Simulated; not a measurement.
# Mo2NOS MXene bilayer (like faces together) in a perpendicular field, part 2 of 3

Aim: how the Mo2NOS MXene bilayer (like faces together) screens a field along its normal, and what the field does to its bands. A positive field points along +c.

Plane-wave DFT, PBEsol-D3(BJ), built-in PAW.

So far. Step 2 (Relaxation): The lattice constant a goes from 2.953 to 2.912 Å.

## Step 3: Atoms held, field 0

A sawtooth potential applies the field, turning back in the middle of the vacuum. With the dipole correction the typed value is the field outside the slab. The induced dipole is small, so the SCF threshold is tight.

The cell differs from the one that the last finished run ended in (c 57.602 → 31.395 Å).

File input.yaml:

```yaml
crystal:
  lattice:
    - [2.9117448326, 0.0, 0.0]
    - [-1.4558724163, 2.5216449944, 0.0]
    - [0.0, 0.0, 31.3947519946]
  atoms:
    - { symbol: S, position: [0.3333333333, 0.6666666667, 0.2866721165] }
    - { symbol: Mo, position: [0.6666666667, 0.3333333333, 0.3392918097] }
    - { symbol: "N", position: [0.0, 0.0, 0.3850457218] }
    - { symbol: Mo, position: [0.3333333333, 0.6666666667, 0.426800303] }
    - { symbol: O, position: [0.6666666667, 0.3333333333, 0.4633358769] }
    - { symbol: S, position: [0.6666666667, 0.3333333333, 0.7133278835] }
    - { symbol: Mo, position: [0.0, 0.0, 0.6607107878] }
    - { symbol: "N", position: [0.3333333333, 0.6666666667, 0.6149582932] }
    - { symbol: Mo, position: [0.6666666667, 0.3333333333, 0.5732090844] }
    - { symbol: O, position: [0.0, 0.0, 0.5367119988] }
kpoints:
  mp_grid: { grid: [18, 18, 1] }
  band_path:
    path: [[0, 0, 0], [0.5, 0, 0], [0.33333333, 0.33333333, 0], [0, 0, 0]]
    npoints: 16
hamiltonian:
  xc: pbesol
  dispersion: d3bj
scf:
  occupations: { method: fermi_dirac, width: 0.02585 }
  convergence: { dr2_threshold: 1.0e-10 }
efield:
  axis: 3
  dipole_correction: true
  ramp_position: 0.97
  ramp_width: 0.06
  amplitude: 0
output:
  dos: { projected: true, e_range: [-6, 5] }
  bader: true
  write_potential: true
  write_density: true
  volumetric_format: npy
  elf: true
```

Run with:

```bash
$ dft run input.yaml --threads 4 --pin off --max-ram 12288MiB --backend cpu --events-out ev --progress --plain --runs-dir out
```

Numbers of over 12 decimals in the logs are rounded to 6 here.

The log of the run:

```text
[...]
Crystal: 10 atoms, lattice volume = 230.512 Å³
Basis set: ecut = 420 eV, 4461 PW (Γ)
Bands: 55, of which v1, the nominal top of the filled ones, is band 45 counted from 1 (44 counted from 0)
Symmetry: 6 space group operations
[...]
k-points: 37 of 324 (time reversal used)
[...]
SCF iter   1: F=—  HF=-23244.166205 eV  |F-HF|=—  |Δ(HF+E_count)|=         —  Δρ=9.39e-3  dr2=5.24e-1  ethr=1.77e-3  p=-0.001 e·Å  D=-6.77e-4 V/Å  ΔV_dip=0.02 eV  dr2_dipole=6.89e-2  V_vac-E_F(+/−)=5.50/5.48 eV  ⟨swp⟩=9.4  Hψ=11095  notcnv=0  defer=2
efield: sawtooth ramp at fractional position 0.9700 (set: `efield.ramp_position`, or a place that a band, a saddle search or an elastic batch's reference lends), width 0.0600; the density the first Hamiltonian is built on has a dipole p = -0.001 e·Å; the dipole correction subtracts the counter field D = -6.77e-4 V/Å, which shifts the + side's vacuum level by +0.02 eV against the − side's; the planar-averaged density in the ramp window peaks in size at 1.6e-5 e/Å³
[...]
SCF iter   2: F=—  HF=-23244.134752 eV  |F-HF|=—  |Δ(HF+E_count)|=   3.15e-2  Δρ=4.35e-3  dr2=5.86e-2  ethr=5.82e-4  p=0.003 e·Å  D=2.07e-3 V/Å  ΔV_dip=-0.06 eV  dr2_dipole=2.08e-3  V_vac-E_F(+/−)=4.84/4.90 eV  ⟨swp⟩=2.0  Hψ=3531  notcnv=0  defer=72
[...]
SCF iter  11: F=-23244.122395 eV  HF=-23244.122395 eV  |F-HF|=1.93e-10  |Δ(HF+E_count)|=  2.22e-10  Δρ=6.54e-8  dr2=2.73e-11  ethr=1.00e-12  p=0.000 e·Å  D=1.80e-5 V/Å  ΔV_dip=-0.00 eV  dr2_dipole=3.21e-12  V_vac-E_F(+/−)=5.04/5.04 eV  ⟨swp⟩=10.7  Hψ=6297  notcnv=0
SCF 1 converged in 11 iterations: F = -23244.122395 eV  dr2 = 2.73e-11
[...]
NSCF: frozen V_eff on 49 k-points
efield: sawtooth ramp at fractional position 0.9700 (kept from the solve that this one continues, or follows in the run), width 0.0600; the density the first Hamiltonian is built on has a dipole p = 0.000 e·Å; the dipole correction subtracts the counter field D = 1.80e-5 V/Å, which shifts the + side's vacuum level by -0.00 eV against the − side's; the planar-averaged density in the ramp window peaks in size at 5.3e-7 e/Å³
[...]
SCF converged after 11 iterations
Free energy (F): -23244.122395 eV
[...]
Internal energy: -23244.107964 eV  (E = F + TS)
E sigma→0 (E₀):  -23244.115179 eV
Entropy (-TS):   -0.014431 eV (-1.443 meV/atom)
Fermi energy:    5.776834 eV
Dipole field:    D = 0.000016 V/Å  (p = 0.000020 e·Å, saw-weighted, corrected)
Work function:   Φ+ = 5.0383 eV   Φ− = 5.0388 eV
Levels:          The Fermi level and band energies are counted from a zero that moves with the ramp; work functions are not
[...]
--- Band table (eV; the first three rows and the last of 37) ---
  k-point 0: bands = [... 41 lower, 4.2172, 4.9248, 4.9248, 4.9279, 4.9279, 5.6340, 5.6340, 5.6420, ... 6 higher]
  k-point 1: bands = [... 41 lower, 4.1454, 5.0747, 5.0862, 5.1490, 5.1692, 5.5871, 5.5979, 5.6373, ... 6 higher]
  k-point 2: bands = [... 41 lower, 4.0645, 5.0951, 5.1627, 5.3451, 5.3683, 5.5821, 5.6383, 5.8563, ... 6 higher]
  k-point 36: bands = [... 41 lower, 5.2991, 5.9479, 5.9480, 6.3097, 6.3203, 6.5231, 6.5367, 6.6351, ... 6 higher]
--- Bader charges: 10 sites ---
  site symbol  charge [e]  shift [e]
     0      S     -0.5560     0.0013
     1     Mo      1.2392     0.0016
     2      N     -1.4892     0.0002
     3     Mo      1.8131     0.0012
     4      O     -1.0088     0.0011
     5      S     -0.5561     0.0013
     6     Mo      1.2392     0.0016
     7      N     -1.4892     0.0002
     8     Mo      1.8155     0.0012
     9      O     -1.0077     0.0011
  estimated error of the sums over rays = 5.2e-4 e
```

Wall time 30 s (4 threads of Intel Xeon Platinum 8488C (Sapphire Rapids), shared host); peak memory 0.98 GiB; 1.9 min of CPU time.

Numbers from this step:

```yaml
energy_at_zero_smearing: -23244.1152 eV
work_function_upper_face: 5.038 eV
dipole_along_the_normal: 2.00e-5 e·Å
```

Running mean over a fixed 2.8 Å (it still follows the layers) of the planar mean; the ramp of the sawtooth is left out. Table of electron's electrostatic potential energy less the Fermi level by z:

| z (Å) | electron's electrostatic potential energy less the Fermi level (eV) |
| --- | --- |
| 4 | 5.04 |
| 5 | 5.04 |
| 6 | 5.00 |
| 7 | 4.03 |
| 8 | -1.14 |
| 9 | -6.90 |
| 10 | -13.7 |
| 11 | -13.4 |
| 12 | -13.9 |
| 13 | -14.4 |
| 14 | -11.8 |
| 15 | -3.17 |
| 16 | -1.09 |
| 17 | -9.03 |
| 18 | -14.2 |
| 19 | -13.9 |
| 20 | -13.6 |
| 21 | -13.4 |
| 22 | -10.6 |
| 23 | -2.99 |
| 24 | 2.27 |
| 25 | 4.89 |
| 26 | 5.03 |
| 27 | 5.04 |
| 28 | 5.04 |

The density of states has structure finer than the step of the table below, so its rows give means over 0.2 eV, whole bins alone (the curve runs from -6 to 1.99 eV). Peaks (eV: height): -5.81: 12.1, -5.70: 19.9, -5.23: 11.4, -4.84: 10.3, -4.29: 16.3, -0.76: 16.2, 1.75: 11.8.

Density of states against energy, zero at the Fermi level; means over each step:

| energy (eV) | density of states (states/eV a cell) |
| --- | --- |
| -5.8 | 10.4 |
| -5.6 | 6.88 |
| -5.4 | 3.26 |
| -5.2 | 7.30 |
| -5.0 | 6.12 |
| -4.8 | 8.20 |
| -4.6 | 9.12 |
| -4.4 | 8.57 |
| -4.2 | 6.59 |
| -4.0 | 4.77 |
| -3.8 | 5.33 |
| -3.6 | 5.95 |
| -3.4 | 3.01 |
| -3.2 | 2.90 |
| -3.0 | 4.61 |
| -2.8 | 2.75 |
| -2.6 | 2.09 |
| -2.4 | 1.84 |
| -2.2 | 3.23 |
| -2.0 | 6.41 |
| -1.8 | 5.48 |
| -1.6 | 3.62 |
| -1.4 | 2.28 |
| -1.2 | 3.53 |
| -1.0 | 4.13 |
| -0.8 | 9.67 |
| -0.6 | 4.93 |
| -0.4 | 4.63 |
| -0.2 | 4.82 |
| 0.0 | 5.73 |
| 0.2 | 4.96 |
| 0.4 | 5.92 |
| 0.6 | 5.44 |
| 0.8 | 6.02 |
| 1.0 | 5.92 |
| 1.2 | 5.94 |
| 1.4 | 5.78 |
| 1.6 | 6.96 |
| 1.8 | 7.96 |

Projected DOS per atom over height of the atomic layer and energy from the Fermi level. Layers: S Mo N Mo O O Mo N Mo S from below.

Ten even steps from '_' (0.03 states/eV) to '@' (1.72 states/eV), each cell a mean:
```
..**__%%____%%__**..
..++__@@____@@__++..
..==..%%____%%..==..
..++..##....##..++..
__==..**____**..==__
__**..++....++..**__
__==..++____++..==__
..++..%%....%%..++..
__::__==....==__::__
..::__..____..__::..
--**............++--
====____________====
::::____________::::
++--____________--++
==..____________..==
++::::__====__::::++
--::::__==++__::::--
--==--::@@@@..--==--
====..::%%@@::..==++
::::..--@@%%--..::::
::::::..::::....::::
++++++========**++++
```
Columns: height of the atomic layer (Å) from 9 to 22.4 (not evenly spaced); rows upwards: energy from the Fermi level (eV) from -5.96 to 1.96.

Electronic bands along the path, in eV, zero at the Fermi level:

| point | band 41 | band 42 | band 43 | band 44 | band 45 | band 46 | band 47 | band 48 |
| --- | --- | --- | --- | --- | --- | --- | --- | --- |
| Γ | -1.56 | -1.56 | -0.85 | -0.85 | -0.85 | -0.85 | -0.14 | -0.14 |
| halfway | -2.11 | -2.11 | -0.80 | -0.77 | -0.07 | -0.06 | 0.05 | 0.10 |
| M | -2.14 | -2.12 | -1.37 | -1.36 | 1.65 | 1.65 | 1.86 | 1.87 |
| halfway | -1.54 | -1.49 | -0.61 | -0.60 | 0.92 | 0.94 | 1.39 | 1.41 |
| K | -0.48 | -0.48 | 0.17 | 0.17 | 0.53 | 0.54 | 0.75 | 0.76 |
| halfway | -1.43 | -1.42 | -0.97 | -0.97 | -0.19 | -0.05 | 0.20 | 0.24 |
| Γ | -1.56 | -1.56 | -0.85 | -0.85 | -0.85 | -0.85 | -0.14 | -0.14 |

Electrostatic potential energy in the ca plane at fractional y = 0.333, with atoms of Mo and O and S within 0.2 Å of it. With pseudopotentials it is smooth inside the atoms' cores, unlike the true potential.

Values in eV, 5 rows by 16 columns, each cell a mean:
```
-35   3   2  -7  -3  11  -5 -44  -6   4   1 -18 -10  10  11  11
-52   0   5 -22 -23  10 -15 -57 -16   6   4 -25 -19  10  11  11
-36   3   2  -7  -3  11  -5 -44  -6   4   1 -18 -10  10  11  11
  0   3 -10  -5   9  11   5  -2   3  -3 -12   3   7  10  11  11
  0   3 -10  -5   9  11   5  -2   3  -3 -12   3   7  10  11  11
```
Columns run along c (16.0 Å, from fractional 0.34 to 0.85 of the cell; values clipped at the 3rd and 97th percentile), rows up along a (2.9 Å). Atoms in or near the plane, at fractional coordinates: Mo at (0.34, 0.67), O at (0.46, 0.67), S at (0.71, 0.67), Mo at (0.57, 0.67).

ELF in the ca plane at fractional y = 0.333, with atoms of Mo and O and S within 0.2 Å of it. It is the smooth field of the valence electrons, not physical close to the nuclei.

Ten even steps from '0' (0.00) to '9' (0.94), each cell a mean:
```
65223211247873002225662232122368889863100000
67511111377786100157675211123476369986300000
37621112475587200167466211133574049997310000
77411111377786101147775211122477479986200000
64223211236763012224542332122258888753100000
22256423322210025532223563133235554310000000
22467423431000046652224674135322221000000000
22256322322320025532222563133235665320000000
```
Columns run along c (16.0 Å, from fractional 0.34 to 0.85 of the cell), rows up along a (2.9 Å). Atoms in or near the plane, at fractional coordinates: Mo at (0.34, 0.67), O at (0.46, 0.67), S at (0.71, 0.67), Mo at (0.57, 0.67).

Valence density in the ca plane at fractional y = 0.333, with atoms of Mo and O and S within 0.2 Å of it. It is the smooth field of the valence electrons, not physical close to the nuclei.

Ten even steps from '0' (0.0 e/Å³) to '9' (6.9 e/Å³), each cell a mean:
```
00000000000000000002331000000011100000013310
00000000000000000015883000000147400000148841
00000000000000000027994100000169610000169961
00000000000000000015773000000135300000147741
00000000000000000001321000000011000000012210
00000000000000000000000000011000000000000000
00000000000000001000000000011100000000000000
00000000000000000000000000011000000000000000
```
Columns run along c (16.0 Å, from fractional 0.11 to 0.62 of the cell), rows up along a (2.9 Å). Atoms in or near the plane, at fractional coordinates: Mo at (0.34, 0.67), O at (0.46, 0.67), Mo at (0.57, 0.67).

The work function of the upper face is 5.04 eV.

## Step 4: Atoms held, field 0.1 V/Å

Edit input.yaml of step 3 so:

```diff
@@ -32,6 +32,4 @@
   ramp_width: 0.06
-  amplitude: 0
+  amplitude: 0.1
 output:
-  dos: { projected: true, e_range: [-6, 5] }
-  bader: true
   write_potential: true
@@ -39,2 +37 @@
   volumetric_format: npy
-  elf: true
```

The log of the run:

```text
[...]
Crystal: 10 atoms, lattice volume = 230.512 Å³
Basis set: ecut = 420 eV, 4461 PW (Γ)
Bands: 55, of which v1, the nominal top of the filled ones, is band 45 counted from 1 (44 counted from 0)
Symmetry: 6 space group operations
[...]
k-points: 37 of 324 (time reversal used)
[...]
k-point 0: bands = [... 41 lower, 4.2170, 4.9247, 4.9247, 4.9275, 4.9275, 5.6335, 5.6335, 5.6421, ... 6 higher]
  k-point 1: bands = [... 41 lower, 4.1452, 5.0743, 5.0860, 5.1487, 5.1689, 5.5866, 5.5979, 5.6369, ... 6 higher]
  k-point 2: bands = [... 41 lower, 4.0643, 5.0947, 5.1625, 5.3447, 5.3681, 5.5819, 5.6380, 5.8560, ... 6 higher]
  k-point 36: bands = [... 41 lower, 5.3000, 5.9450, 5.9504, 6.3093, 6.3201, 6.5196, 6.5400, 6.6344, ... 6 higher]
[key lines of the parts left out:]
SCF converged after 13 iterations
Free energy (F): -23244.125546 eV
Fermi energy:    5.776555 eV
Dipole field:    D = 0.049455 V/Å  (p = 0.063001 e·Å, saw-weighted, corrected)
```

Elapsed: 19 s, on 4 threads; peak memory 0.92 GiB.

The dipole is 0.0630 e·Å.

## Step 5: Single point, field -0.1 V/Å

Edit input.yaml of step 4 so:

```diff
@@ -32,3 +32,3 @@
   ramp_width: 0.06
-  amplitude: 0.1
+  amplitude: -0.1
 output:
```

The log of the run:

```text
[...]
Crystal: 10 atoms, lattice volume = 230.512 Å³
Basis set: ecut = 420 eV, 4461 PW (Γ)
Bands: 55, of which v1, the nominal top of the filled ones, is band 45 counted from 1 (44 counted from 0)
Symmetry: 6 space group operations
[...]
k-points: 37 of 324 (time reversal used)
[...]
k-point 0: bands = [... 41 lower, 4.2169, 4.9239, 4.9239, 4.9283, 4.9283, 5.6336, 5.6336, 5.6419, ... 6 higher]
  k-point 1: bands = [... 41 lower, 4.1452, 5.0744, 5.0860, 5.1487, 5.1689, 5.5866, 5.5979, 5.6368, ... 6 higher]
  k-point 2: bands = [... 41 lower, 4.0644, 5.0948, 5.1624, 5.3448, 5.3680, 5.5817, 5.6382, 5.8559, ... 6 higher]
  k-point 36: bands = [... 41 lower, 5.3005, 5.9449, 5.9505, 6.3095, 6.3198, 6.5261, 6.5328, 6.6353, ... 6 higher]
[key lines of the parts left out:]
SCF converged after 13 iterations
Free energy (F): -23244.125542 eV
Fermi energy:    5.776554 eV
Dipole field:    D = -0.049421 V/Å  (p = -0.062958 e·Å, saw-weighted, corrected)
```

Elapsed: 18 s, on 4 threads; peak memory 0.93 GiB; 69 s of CPU time.

The dipole is -0.0630 e·Å.

## Step 6: Single point, field 0.2 V/Å

Edit input.yaml of step 5 so:

```diff
@@ -32,3 +32,3 @@
   ramp_width: 0.06
-  amplitude: -0.1
+  amplitude: 0.2
 output:
```

The log of the run:

```text
[...]
Crystal: 10 atoms, lattice volume = 230.512 Å³
Basis set: ecut = 420 eV, 4461 PW (Γ)
Bands: 55, of which v1, the nominal top of the filled ones, is band 45 counted from 1 (44 counted from 0)
Symmetry: 6 space group operations
[...]
k-points: 37 of 324 (time reversal used)
[...]
k-point 0: bands = [... 41 lower, 4.2164, 4.9233, 4.9233, 4.9272, 4.9272, 5.6320, 5.6320, 5.6419, ... 6 higher]
  k-point 1: bands = [... 41 lower, 4.1445, 5.0732, 5.0855, 5.1477, 5.1683, 5.5853, 5.5976, 5.6355, ... 6 higher]
  k-point 2: bands = [... 41 lower, 4.0639, 5.0937, 5.1618, 5.3436, 5.3675, 5.5810, 5.6373, 5.8551, ... 6 higher]
  k-point 36: bands = [... 41 lower, 5.3010, 5.9415, 5.9523, 6.3083, 6.3194, 6.5156, 6.5428, 6.6331, ... 6 higher]
[key lines of the parts left out:]
SCF converged after 13 iterations
Free energy (F): -23244.134995 eV
Fermi energy:    5.775716 eV
Dipole field:    D = 0.098898 V/Å  (p = 0.125985 e·Å, saw-weighted, corrected)
```

The job ended after 18 s (4 threads; peak memory 0.9 GiB).

The dipole is 0.126 e·Å.

## Step 7: Atoms held, field -0.2 V/Å

Edit input.yaml of step 6 so:

```diff
@@ -32,3 +32,3 @@
   ramp_width: 0.06
-  amplitude: 0.2
+  amplitude: -0.2
 output:
```

The log of the run:

```text
[...]
Crystal: 10 atoms, lattice volume = 230.512 Å³
Basis set: ecut = 420 eV, 4461 PW (Γ)
Bands: 55, of which v1, the nominal top of the filled ones, is band 45 counted from 1 (44 counted from 0)
Symmetry: 6 space group operations
[...]
k-points: 37 of 324 (time reversal used)
[...]
k-point 0: bands = [... 41 lower, 4.2161, 4.9222, 4.9222, 4.9283, 4.9283, 5.6322, 5.6322, 5.6417, ... 6 higher]
  k-point 1: bands = [... 41 lower, 4.1446, 5.0733, 5.0854, 5.1478, 5.1682, 5.5852, 5.5977, 5.6354, ... 6 higher]
  k-point 2: bands = [... 41 lower, 4.0641, 5.0940, 5.1615, 5.3439, 5.3673, 5.5807, 5.6376, 5.8548, ... 6 higher]
  k-point 36: bands = [... 41 lower, 5.3015, 5.9414, 5.9525, 6.3087, 6.3189, 6.5284, 6.5284, 6.6350, ... 6 higher]
[key lines of the parts left out:]
SCF converged after 13 iterations
Free energy (F): -23244.134986 eV
Fermi energy:    5.775712 eV
Dipole field:    D = -0.098862 V/Å  (p = -0.125939 e·Å, saw-weighted, corrected)
```

Run time: 18 s. Hardware: 4 threads; peak memory 0.93 GiB.

The dipole is -0.126 e·Å.

## Step 8: Atoms held, field 0.35 V/Å

Edit input.yaml of step 7 so:

```diff
@@ -32,4 +32,6 @@
   ramp_width: 0.06
-  amplitude: -0.2
+  amplitude: 0.35
 output:
+  dos: { projected: true, e_range: [-6, 5] }
+  bader: true
   write_potential: true
@@ -37 +39,2 @@
   volumetric_format: npy
+  elf: true
```

The log of the run:

```text
[...]
Crystal: 10 atoms, lattice volume = 230.512 Å³
Basis set: ecut = 420 eV, 4461 PW (Γ)
Bands: 55, of which v1, the nominal top of the filled ones, is band 45 counted from 1 (44 counted from 0)
Symmetry: 6 space group operations
[...]
k-points: 37 of 324 (time reversal used)
[...]
--- Bader charges: 10 sites ---
  site symbol  charge [e]  shift [e]
     0      S     -0.5697     0.0013
     1     Mo      1.2388     0.0016
     2      N     -1.4894     0.0002
     3     Mo      1.8131     0.0012
     4      O     -1.0088     0.0011
     5      S     -0.5424     0.0013
     6     Mo      1.2396     0.0016
     7      N     -1.4890     0.0002
     8     Mo      1.8155     0.0012
     9      O     -1.0077     0.0011
  estimated error of the sums over rays = 5.3e-4 e
[key lines of the parts left out:]
SCF converged after 14 iterations
Free energy (F): -23244.160980 eV
Fermi energy:    5.773398 eV
Dipole field:    D = 0.173077 V/Å  (p = 0.220481 e·Å, saw-weighted, corrected)
```

Run time: 32 s. Hardware: 4 threads; peak memory 0.96 GiB.

The dipole is 0.220 e·Å.

[end of part 2 of 3]

[Logs are printed without paths, hosts, clocks, repeated set-up lines and the standing remarks that a program may print on its own settings, such as how far it seeks lower states.]

[Hosts, paths, dates, database ids (printed as entryN), source tags and the programs' standing remarks are cut or masked in the printed files.]

[Maps of the electrostatic potential energy from the program leave out the sawtooth potential of an applied field or a dipole correction, so their vacuum need not be flat; planar profiles and work functions include it.]
